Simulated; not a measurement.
Records of electronic-structure calculations.

```
! title: Phonon-limited resistivity of Au-Pt-Pt-Au stack of (111) layers
! method: DFT PBEsol, scalar-relativistic, plane waves, PAW; PAW set soft_1
! program: unnamed code
! settings of one run: cutoff 420 eV, 12×12×1 k-mesh, Methfessel-Paxton occupations, smearing width 0.2 eV, 18×18×1 scattering mesh, 3×3×1 q-mesh, PAW set soft 1
! cost: 9 runs, 47 min in all on 4 threads of Arm Neoverse V1, shared host (the runs of this entry)
! notes: In doubt: the program doubts the meshes or the phonons of the coupling sums (in some of the runs), which bears on λ, Tc and transport values. Values taken over the cell’s volume include its vacuum. The program’s warnings: eigensolver not converged and symmetry narrowed by fft grid. The resistivity is not converged: the component that moves most changes by 37 % between the two finest meshes at 300 K. No spin–orbit coupling, which matters for Au and Pt. The structure is a hand-built model. The imaginary mode of the coarsest meshes is gone at the same wavevector on the finer ones. In the run quoted no mode is imaginary at the wavevectors of the 3×3×1 mesh; [rest of the remark cut]
! run: PBEsol, q 3×3×1, k 12×12×1, scattering 18×18×1
! coupling constant λ: 0.646
! log mean phonon energy ħω_log: 5.60 meV
! states at the Fermi level: 2.76 states/eV/spin/cell
! sheet resistance at 300 K: 112 Ω per square
! change between its two finest scattering meshes: λ 46 %, resistivity at 300 K 37 %
! time of that run: 14 min
CELL_PARAMETERS angstrom
2.74471 0.00000 0.00000
-1.37236 2.37699 0.00000
0.00000 0.00000 37.37928
ATOMIC_POSITIONS crystal
Au 0.00000 0.00000 0.14215
Pt 0.33333 0.66667 0.20681
Pt 0.66667 0.33333 0.26911
Au 0.00000 0.00000 0.33377
```

[Logs are printed without paths, hosts, clocks, repeated set-up lines and the standing remarks that a program may print on its own settings, such as how far it seeks lower states.]

[Hosts, paths, dates, database ids (printed as entryN), source tags and the programs' standing remarks are cut or masked in the printed files.]
